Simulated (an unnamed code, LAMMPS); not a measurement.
# Mg2+ triflate in trimethyl phosphate and diglyme at 380 K (131 atoms): cheaper and dearer calculations compared, part 3 of 4

One fixed geometry of Mg2+ triflate in trimethyl phosphate and diglyme at 380 K (131 atoms) is solved on a ladder of settings. A setting counts as converged where the r.m.s. difference of forces stays under 1 % of the r.m.s. force.

unnamed code; Kohn-Sham DFT, PBE+D3(BJ), PAW (set soft_2), plane waves.

The cell: 26 C, 28 O, 64 H, 4 P, 2 S, 6 F and 1 Mg. The network of contacts between molecules at the start is that of the classical potential that made the cell. The density was typed from a rule of thumb and may lie off the real one at this temperature. Sampling is at Γ alone, for a cell whose shortest periodic width is 12 Å.

So far. Step 8 (Accuracy high): Forces differ from the reference by 0.011 meV/Å r.m.s., 0.001 % of their size, well within a tolerance of 1 %. Step 9 (JTH PAW set (1500 eV)): Forces differ from the reference by 31 meV/Å r.m.s., 2.9 % of their size; the pressure by +0.021 GPa and the gap by +0.0072 eV. It took 71 s and 16 cycles; the reference's time can't be set against it, since the two runs asked for unlike analyses.

**10. Functional r2SCAN+D3(BJ) (500 eV)**

The meta-GGA r2SCAN uses the kinetic energy density as well as the density and its gradient. Besides, the parameters of the dispersion term change with the functional and the cutoff goes from 420 to 500 eV.

This step: Kohn-Sham DFT, r2SCAN+D3(BJ), PAW (set soft_2), plane waves (unnamed code).

input.yaml

```yaml
crystal:
  lattice:
    - [11.73759, 0.0, 0.0]
    - [0.0, 11.73759, 0.0]
    - [0.0, 0.0, 11.73759]
  atoms:
    [... the 131 atom lines of step 3 ...]
kpoints:
  mp_grid: { grid: [1, 1, 1] }
hamiltonian:
  xc: r2scan
  dispersion: d3bj
scf:
  occupations: { method: fixed }
output:
  forces: true
  stress: true
  populations: intrinsic
  dos:
    method: { smearing: { sigma: 0.15 } }
    de: 0.1
    projected: { site_lists: { C: [C], F: [F], H: [H], Mg: [Mg], O: [O] } }
  eigenvalues: true
```

Started as:

```sh
> dft run input.yaml --threads 8 --pin off --max-ram 15872MiB --backend cpu --events-out ev --progress --plain --runs-dir out
```

Numbers of over 12 decimals in the logs are rounded to 6 here.

Output:

```text
Warning: the engine holds no damping parameters fitted to this dispersion correction and functional, so the run takes those fitted to r2scan beside the three-body term, which d3bj leaves out (hamiltonian.dispersion, under Limitations)
[...]
Crystal: 131 atoms, lattice volume = 1617.100 Å³
Basis set: ecut = 500 eV, 40843 PW (Γ), exchange–correlation on 360×360×360 points (64 copies of the dense FFT grid, shifted against one another)
Bands: 341, of which v1, the nominal top of the filled ones, is band 210 counted from 1 (209 counted from 0)
Symmetry: 1 space group operations
[...]
k-points: 1
[...]
SCF iter   1: F=—  HF=-35114.352108 eV  |F-HF|=—  |Δ(HF+E_count)|=         —  Δρ=8.40e-3  dr2=1.27e0  dr2_τ=9.11e0  ethr=1.77e-3  ⟨swp⟩=5.0  Hψ=1288  notcnv=0  defer=126
[...]
SCF iter  10: F=—  HF=-35113.171958 eV  |F-HF|=—  |Δ(HF+E_count)|=   5.96e-6  Δρ=4.04e-6  dr2=3.06e-7  dr2_τ=3.20e-8  ethr=3.47e-10  ⟨swp⟩=3.0  Hψ=411  notcnv=0  defer=129
SCF iter  11: F=-35113.171960 eV  HF=-35113.171960 eV  |F-HF|=3.62e-7  |Δ(HF+E_count)|=   1.56e-6  Δρ=1.26e-6  dr2=3.65e-8  dr2_τ=3.15e-9  ethr=2.38e-11  ⟨swp⟩=19.0  Hψ=2829  notcnv=0
SCF 1 converged in 11 iterations: F = -35113.171960 eV  dr2 = 3.65e-8
[...]
SCF converged after 11 iterations
Free energy (F): -35113.171960 eV
[...]
Internal energy: -35113.171960 eV  (E = F + TS)
E sigma→0 (E₀):  -35113.171960 eV
Fermi energy:    -0.687487 eV
[...]
Σ components = -35113.171960   (vs F -35113.171960, Δ=0.00e0)
--- Forces (eV/Å), atoms counted from 1 ---
  atom   1  C     -0.30360786     1.43589428    -0.77970991
  atom   2  O      0.36801389     0.88768789     1.33280274
  atom   3  C      0.26253026    -0.94762496     0.84340259
  atom   4  C     -1.02191502    -1.14836050    -0.30067951
[...]
atom 131  Mg    -0.13860333    -0.59369303     0.20555869
  max |Σ_I F_I| component: 2.15e-4 eV/Å
--- Stress (GPa, compression-positive) ---
       -1.060885      -0.286758      -0.842239
       -0.286758      -2.306895      -0.291150
       -0.842240      -0.291152      -2.367769
  P = ⅓ Tr σ = -1.9119 GPa (-19.119 kbar)
--- Band table (eV) ---
[...]
--- intrinsic populations: 131 sites ---
  site symbol       q [e]
     0      C      4.2817
     1      O      6.4244
     2      C      4.1187
[...]
130     Mg      8.3657
  spilling = 0.000000 (of n_electrons = 420.000000)
```

The job ended after 16 s (8 threads of Intel Xeon 6975P-C (Granite Rapids), shared host; peak memory 4.5 GiB).

Notices of the run: dispersion damping borrowed.

Forces differ from the reference by 211 meV/Å r.m.s., 20 % of their size; the pressure by -2.1 GPa and the gap by +0.70 eV. It took 16 s and 11 cycles; the reference's time can't be set against it, since the two runs asked for unlike analyses.

**11. Support functions high**

The cell is solved in localised support functions. Besides, the program derives a nominal cutoff of 795 eV for this run, against the reference's 420.

This step: Kohn-Sham DFT, PBE+D3(BJ), PAW (set soft_2), localised support functions (high) (unnamed code).

input.yaml, the sections that differ from step 10:

```yaml
hamiltonian:
  xc: pbe
  dispersion: d3bj
scf:
  occupations: { method: fixed }
  eigensolver: { kind: { support_functions: { accuracy: high } } }
  max_iter: 150
output:
  forces: true
  stress: true
  populations: true
  dos:
    method: { smearing: { sigma: 0.08 } }
    de: 0.1
    projected: { site_lists: { C: [C], F: [F], H: [H], Mg: [Mg], O: [O] } }
  eigenvalues: true
# crystal, kpoints: as in step 10
```

Output:

```text
Warning: scf.eigensolver.kind.support_functions: disabling space-group detection — the functions' gradient is summed over unrotated k-points, so no spatial operation reduces the k-mesh or symmetrises the density; time reversal is kept, so that k and −k are solved as one point where they differ and the mesh holds both, and exact exchange and, on two spinor components, a DFT+U term hold to it where the run has them: [...]
Warning: basis.ecutwfc = 795 eV, auto-derived: no grid that the accuracy of the support functions lays serves the files at the lower one that their records recommend; a deck with other species or settings can derive another value
settings of this run that can trade accuracy for cost: scf.eigensolver.kind.support_functions [...]
[...]
Crystal: 131 atoms, lattice volume = 1617.100 Å³
Basis set: ecut = 795 eV, 82201 PW (Γ), exchange–correlation on 250×250×250 points (8 copies of the dense FFT grid, shifted against one another)
Bands: 252, of which v1, the nominal top of the filled ones, is band 210 counted from 1 (209 counted from 0)
Symmetry: 1 space group operations
k-points: 1
[...]
SCF iter   1: F=—  HF=-35113.794605 eV  |F-HF|=—  |Δ(HF+E_count)|=         —  Δρ=1.93e-1  dr2=1.40e3  ethr=1.00e-1
[...]
SCF iter  23: F=—  HF=-35029.593953 eV  |F-HF|=—  |Δ(HF+E_count)|=   2.37e-4  Δρ=7.20e-7  dr2=2.33e-8  ethr=1.10e-11  κ⁻¹=1.5e-4(r=7)
SCF iter  24: F=-35029.594122 eV  HF=-35029.594122 eV  |F-HF|=1.21e-9  |Δ(HF+E_count)|=   1.69e-4  Δρ=3.65e-7  dr2=5.67e-9  ethr=5.55e-12
SCF 1 converged in 24 iterations: F = -35029.596479 eV  dr2 = 5.67e-9
[...]
output.dos: on the support functions the solved levels are converged up to 5.915 eV from the Fermi level, so that the curves end at 5.375 eV, below the run's highest bands: a larger scf.n_extra_bands or scf.max_iter (beside forces or a stress its default or more) can extend them
SCF converged after 24 iterations
[...]
Free energy (F): -35029.596479 eV
[...]
Internal energy: -35029.596479 eV  (E = F + TS)
E sigma→0 (E₀):  -35029.596479 eV
Fermi energy:    -0.271029 eV
[...]
Σ components = -35029.596479   (vs F -35029.596479, Δ=0.00e0)
--- Forces (eV/Å), atoms counted from 1 ---
  atom   1  C     -0.32116701     1.44513550    -0.75235322
  atom   2  O      0.26391284     1.00516552     1.41796993
  atom   3  C      0.17021560    -0.91137018     0.80249625
  atom   4  C     -0.95992891    -1.00477024    -0.40272568
[...]
atom 131  Mg    -0.12547973    -0.62257467     0.14643039
  max |Σ_I F_I| component: 7.59e-4 eV/Å
--- Stress (GPa, compression-positive) ---
        0.892976      -0.260475      -0.827725
       -0.260474      -0.199939      -0.344421
       -0.827725      -0.344422      -0.345100
  P = ⅓ Tr σ = 0.1160 GPa (1.160 kbar)
--- Band table (eV) ---
[...]
--- Löwdin populations: 131 sites ---
  site symbol       q [e]
     0      C      4.2155
     1      O      6.3501
     2      C      4.0625
[...]
130     Mg      8.3819
  spilling = 0.015605 (of n_electrons = 420.000000)
[...]
```

Elapsed: 4.3 min, on 8 threads; peak memory 14 GiB.

The program notes that the band table was not solved further than the SCF left it, no search for missed states was made and it switched symmetry off.

Keys that differ from the reference: support_functions.accuracy = "high" and scf.max_iter = 150.

Forces differ from the reference by 5.2 meV/Å r.m.s., 0.50 % of their size, within a tolerance of 1 %; the energy by -4.7 meV/atom and the pressure by -0.030 GPa. It took 4.3 min and 24 cycles; the reference's time can't be set against it, since the two runs asked for unlike analyses.

**12. What each setting buys**

Differences are against the plane-wave reference (Kohn-Sham DFT, PBE+D3(BJ), PAW (set soft_2), plane waves), whose r.m.s. force component is 1.05 eV/Å. Energies are set beside the reference only for runs with its functional, potentials and electron count. The program adds a Pulay correction for the finite basis to its stress, so pressure follows the cutoff otherwise than in a code without one. Times are for 8 threads of Intel Xeon 6975P-C (Granite Rapids), shared host. The reference's time includes ELF and grids, which some other runs skip.

| run | Δ force, r.m.s. (meV/Å) | share of r.m.s. force (%) | Δ energy (meV/atom) | Δ pressure (GPa) | Δ gap (eV) | cycles | time | host memory (GiB) |
| --- | --- | --- | --- | --- | --- | --- | --- | --- |
| reference | - | - | - | - | - | 11 | 6 s | 2.1 |
| cutoff 350 eV | 23.3 | 2.23 | 35.8 | 0.0984 | -0.0016 | 11 | 4.7 s | 1.7 |
| cutoff 250 eV | 336 | 32.2 | 712 | 2.39 | -0.053 | 10 | 3.4 s | 1.2 |
| functional RPBE+D3(BJ) | 80.3 | 7.68 | - | 0.272 | -0.0466 | 11 | 6 s | 2.1 |
| functional PBE0+D3(BJ) | 313 | 30.0 | - | -2.95 | 2.46 | 18 | 75 s | 4.7 |
| accuracy high | 0.011 | 0.001 | 0 | 0 | 0 | 14 | 6.9 s | 2.2 |
| JTH PAW set (1500 eV) | 30.5 | 2.92 | - | 0.0207 | 0.0072 | 16 | 71 s | 12 |
| functional r2SCAN+D3(BJ) (500 eV) | 211 | 20.2 | - | -2.06 | 0.698 | 11 | 16 s | 4.5 |
| support functions high | 5.18 | 0.495 | -4.71 | -0.0296 | 0 | 24 | 4.3 min | 14 |

**13. The reference in detail**

With the settings judged, the reference run is read for its physics.

Neighbours are counted within 1.34 Å (H-C), 1.73 Å (O-C), 2.08 Å (O-P), 1.88 Å (O-S), 2.48 Å (O-Mg), 1.85 Å (C-C), 1.62 Å (C-F), 2.21 Å (C-S).

Length of the force by element and coordination:

| element | coordination | atoms | mean length of the force (eV/Å) | spread | least | most |
| --- | --- | --- | --- | --- | --- | --- |
| C | all | 26 | 2.02 | 0.934 | 0.819 | 4.80 |
| F | all | 6 | 1.12 | 0.510 | 0.458 | 1.95 |
| H | all | 64 | 1.18 | 0.687 | 0.270 | 3.75 |
| Mg | all | 1 | 0.653 | 0 | 0.653 | 0.653 |
| O | all | 28 | 2.00 | 0.941 | 0.315 | 3.98 |
| O | 1 | 8 | 2.05 | 1.04 | 0.831 | 3.98 |
| O | 2 | 16 | 2.07 | 0.862 | 0.315 | 3.62 |
| O | 3 | 4 | 1.60 | 0.930 | 0.737 | 3.15 |
| P | all | 4 | 2.05 | 0.757 | 0.765 | 2.66 |
| S | all | 2 | 2.83 | 0.298 | 2.53 | 3.13 |

Löwdin charges by element and coordination (they lack the spilled electrons, 0.050 e an atom on average):

| element | coordination | atoms | mean charge (e) | spread | least | most |
| --- | --- | --- | --- | --- | --- | --- |
| C | all | 26 | -0.109 | 0.229 | -0.262 | 0.644 |
| F | all | 6 | -0.222 | 0.0155 | -0.247 | -0.196 |
| H | all | 64 | 0.200 | 0.0197 | 0.164 | 0.245 |
| Mg | all | 1 | 1.62 | 0 | 1.62 | 1.62 |
| O | all | 28 | -0.593 | 0.163 | -0.855 | -0.346 |
| O | 1 | 8 | -0.783 | 0.0119 | -0.800 | -0.765 |
| O | 2 | 16 | -0.544 | 0.131 | -0.855 | -0.346 |
| O | 3 | 4 | -0.405 | 0.0138 | -0.417 | -0.383 |
| P | all | 4 | 2.08 | 0.0331 | 2.03 | 2.12 |
| S | all | 2 | 2.27 | 0.0038 | 2.27 | 2.27 |

Density of states as counts of states in windows of 1 eV (from the Fermi level), total and the larger projections:

| from (eV) | to (eV) | total | O p | C p | H s | F p |
| --- | --- | --- | --- | --- | --- | --- |
| -10 | -9 | 19.1 | 2.6 | 3.9 | 2.3 | 5.2 |
| -9 | -8 | 13.0 | 4.1 | 4.2 | 1.5 | 1.1 |
| -8 | -7 | 28.0 | 10.8 | 9.1 | 3.5 | 0.5 |
| -7 | -6 | 43.1 | 14.5 | 15.4 | 6.5 | 3.4 |
| -6 | -5 | 45.7 | 13.1 | 13.3 | 6.1 | 9.7 |
| -5 | -4 | 31.3 | 7.3 | 8.6 | 5.0 | 8.1 |
| -4 | -3 | 33.6 | 14.7 | 9.2 | 6.5 | 0.7 |
| -3 | -2 | 41.1 | 28.4 | 4.9 | 5.0 | 0.4 |
| -2 | -1 | 30.7 | 24.0 | 2.5 | 2.5 | 0.4 |
| -1 | 0 | 6.1 | 4.9 | 0.3 | 0.8 | 0.0 |
| 0 | 1 | 1.2 | 1.2 | 0.0 | 0.0 | 0.0 |
| 1 | 3 | 0.0 | 0.0 | 0.0 | 0.0 | 0.0 |
| 3 | 4 | 0.9 | 0.0 | 0.2 | 0.3 | 0.0 |
| 4 | 5 | 16.4 | 1.4 | 3.3 | 2.9 | 0.3 |

With fixed occupations the program's Fermi level is the highest filled level; weight inside the gap is the broadening of levels at its edges.

Between -26 and -10 eV lie 115 more states.

Not all projections were asked for or kept, so they needn't add up to the total.

The levels nearest the highest filled one (over half full), pooled over k-points and spins:

| level less the highest filled one (eV) | occupation |
| --- | --- |
| -1.31 | 2 |
| -1.10 | 2 |
| -1.05 | 2 |
| -0.634 | 2 |
| -0.615 | 2 |
| 0 | 2 |
| 3.99 | 0 |
| 4.18 | 0 |
| 4.32 | 0 |
| 4.44 | 0 |
| 4.50 | 0 |
| 4.70 | 0 |

Valence density in the ac plane at fractional y = 0.441, with atoms of C and H and P and O and S and F within 0.2 Å of it. It is the smooth field of the valence electrons, not physical close to the nuclei.

Ten steps, logarithmic in the rise over the least value, from '0' (0.00 × 1e0 e/Å³) to '9' (9.01 × 1e0 e/Å³), each cell a mean:
```
620001245310001111012355454334799
310000112100012321101245543112566
000000000000124442100234432000121
000000000001245653100112211000000
000000000012456665310000000112110
110000000013565566410000001244421
542100000001333344310000001356654
875200000000010111000000012466668
985200000000000000000000013665568
653111100000000000000000012443235
332111100000000000000000001111123
432111100000001111110000011100134
753100000000122222321101244211257
864100000001244444432112456411368
652100000001234443343223555311246
211000000000112443343224664200012
000000000000012455532124654100000
000000000000013677531012332100000
000000000000013577521000000000000
000012212211112344211110000122210
000145544432222221234542101244320
000246666542223322358874223455421
210124566532122221358875445666544
520002356421111111135665455555788
```
Columns run along a (11.7 Å), rows up along c (11.7 Å). Atoms in or near the plane, at fractional coordinates: C at (0.46, 0.81), H at (0.52, 0.75), C at (0.24, 0.08), H at (0.15, 0.12), P at (0.53, 0.36), H at (0.79, 0.44), O at (0.00, 0.65), C at (0.89, 0.70), H at (0.83, 0.63), S at (0.72, 0.99), F at (0.96, 0.98).

ELF in the ac plane at fractional y = 0.441, with atoms of C and H and P and O and S and F within 0.2 Å of it. It is the smooth field of the valence electrons, not physical close to the nuclei.

Ten even steps from '0' (0.00 × 1e-1) to '9' (9.99 × 1e-1), each cell a mean:
```
751004999950000110012342145324767
520004899820001221000356553103787
100001453000013331000245431000233
000000000012453244200133320000000
000000000268984268840011100023310
133200000399997799982000000256631
787410000169985589994000001343345
688400000002320136641000146762376
476200000000000000000000489997466
763013420000012100000000269995136
321025641000000000010000002331012
431002431000000001331000344200234
663000100002454212421002899811577
574100000015777533421003899921686
752000000014565530023214787510477
210000000000111320034126886300123
000000000000002576542028998400000
000000000000026777741017997200000
000000000000015888740001220000000
001587410000001466301220000012110
002999964310011000047874000133210
001899943530021000388775224445310
310377644630011000487676578833444
740014799840000000256673379865767
```
Columns run along a (11.7 Å), rows up along c (11.7 Å). Atoms in or near the plane, at fractional coordinates: C at (0.46, 0.81), H at (0.52, 0.75), C at (0.24, 0.08), H at (0.15, 0.12), P at (0.53, 0.36), H at (0.79, 0.44), O at (0.00, 0.65), C at (0.89, 0.70), H at (0.83, 0.63), S at (0.72, 0.99), F at (0.96, 0.98).

Mean Löwdin charges: C -0.11, F -0.22, H +0.20, Mg +1.62, O -0.59, P +2.08 e (they miss 1.6 % of the electrons, so they add up to more than the cell's charge).

**14. Structure statistics**

Bonds and neighbours are counted at the geometry of the runs.

Density 1.18 g/cm³, 12.34 Å³ an atom.

g(r), total and by pair (bins of 0.2 Å):

| r (Å) | total | H-H | H-O | H-C | H-F | H-P | H-S |
| --- | --- | --- | --- | --- | --- | --- | --- |
| 1.00 | 2.04 | 0.00 | 0.00 | 10.55 | 0.00 | 0.00 | 0.00 |
| 1.20 | 1.95 | 0.00 | 0.00 | 10.05 | 0.00 | 0.00 | 0.00 |
| 1.40 | 1.40 | 0.00 | 0.00 | 0.00 | 0.00 | 0.00 | 0.00 |
| 1.60 | 0.67 | 0.56 | 0.00 | 0.00 | 0.00 | 0.00 | 0.00 |
| 1.80 | 1.14 | 4.68 | 0.10 | 0.00 | 0.00 | 0.00 | 0.00 |
| 2.00 | 1.17 | 0.40 | 3.83 | 0.64 | 0.00 | 0.00 | 0.00 |
| 2.20 | 0.85 | 0.75 | 1.74 | 0.74 | 0.66 | 0.00 | 0.00 |
| 2.40 | 0.69 | 0.91 | 0.55 | 0.39 | 0.56 | 0.41 | 0.00 |
| 2.60 | 1.06 | 0.78 | 0.70 | 0.87 | 0.72 | 2.59 | 0.00 |
| 2.80 | 0.79 | 0.67 | 1.11 | 0.34 | 0.63 | 2.54 | 0.66 |
| 3.00 | 0.90 | 0.81 | 1.25 | 0.56 | 0.93 | 2.25 | 0.00 |
| 3.20 | 0.97 | 0.77 | 1.15 | 0.87 | 1.01 | 0.74 | 0.98 |
| 3.40 | 0.92 | 0.93 | 0.77 | 1.13 | 1.29 | 1.70 | 0.85 |
| 3.60 | 0.80 | 0.65 | 0.86 | 0.90 | 1.18 | 1.79 | 0.78 |
| 3.80 | 0.89 | 0.98 | 0.74 | 0.78 | 0.34 | 0.35 | 3.15 |
| 4.00 | 1.08 | 0.88 | 1.12 | 1.13 | 0.83 | 1.26 | 1.59 |
| 4.20 | 1.14 | 1.15 | 1.49 | 1.10 | 1.15 | 0.57 | 0.56 |
| 4.40 | 1.04 | 1.06 | 0.95 | 1.17 | 0.87 | 1.53 | 1.56 |
| 4.60 | 1.06 | 1.05 | 1.30 | 1.01 | 1.35 | 0.60 | 0.47 |
| 4.80 | 1.06 | 1.09 | 1.20 | 1.06 | 1.31 | 0.66 | 2.38 |
| 5.00 | 1.02 | 0.95 | 0.86 | 1.22 | 1.41 | 1.41 | 1.21 |
| 5.20 | 1.07 | 1.18 | 0.94 | 1.08 | 1.29 | 0.73 | 1.10 |
| 5.40 | 0.84 | 0.90 | 0.78 | 0.83 | 0.76 | 0.88 | 0.69 |
| 5.60 | 1.00 | 0.83 | 1.12 | 0.95 | 0.80 | 1.03 | 1.12 |
| 5.80 | 0.97 | 0.92 | 0.95 | 1.12 | 0.84 | 0.74 | 1.34 |

(Part 3 of 4 ends here.)

[Logs are printed without paths, hosts, clocks, repeated set-up lines and the standing remarks that a program may print on its own settings, such as how far it seeks lower states.]

[Hosts, paths, dates, database ids (printed as entryN), source tags and the programs' standing remarks are cut or masked in the printed files.]
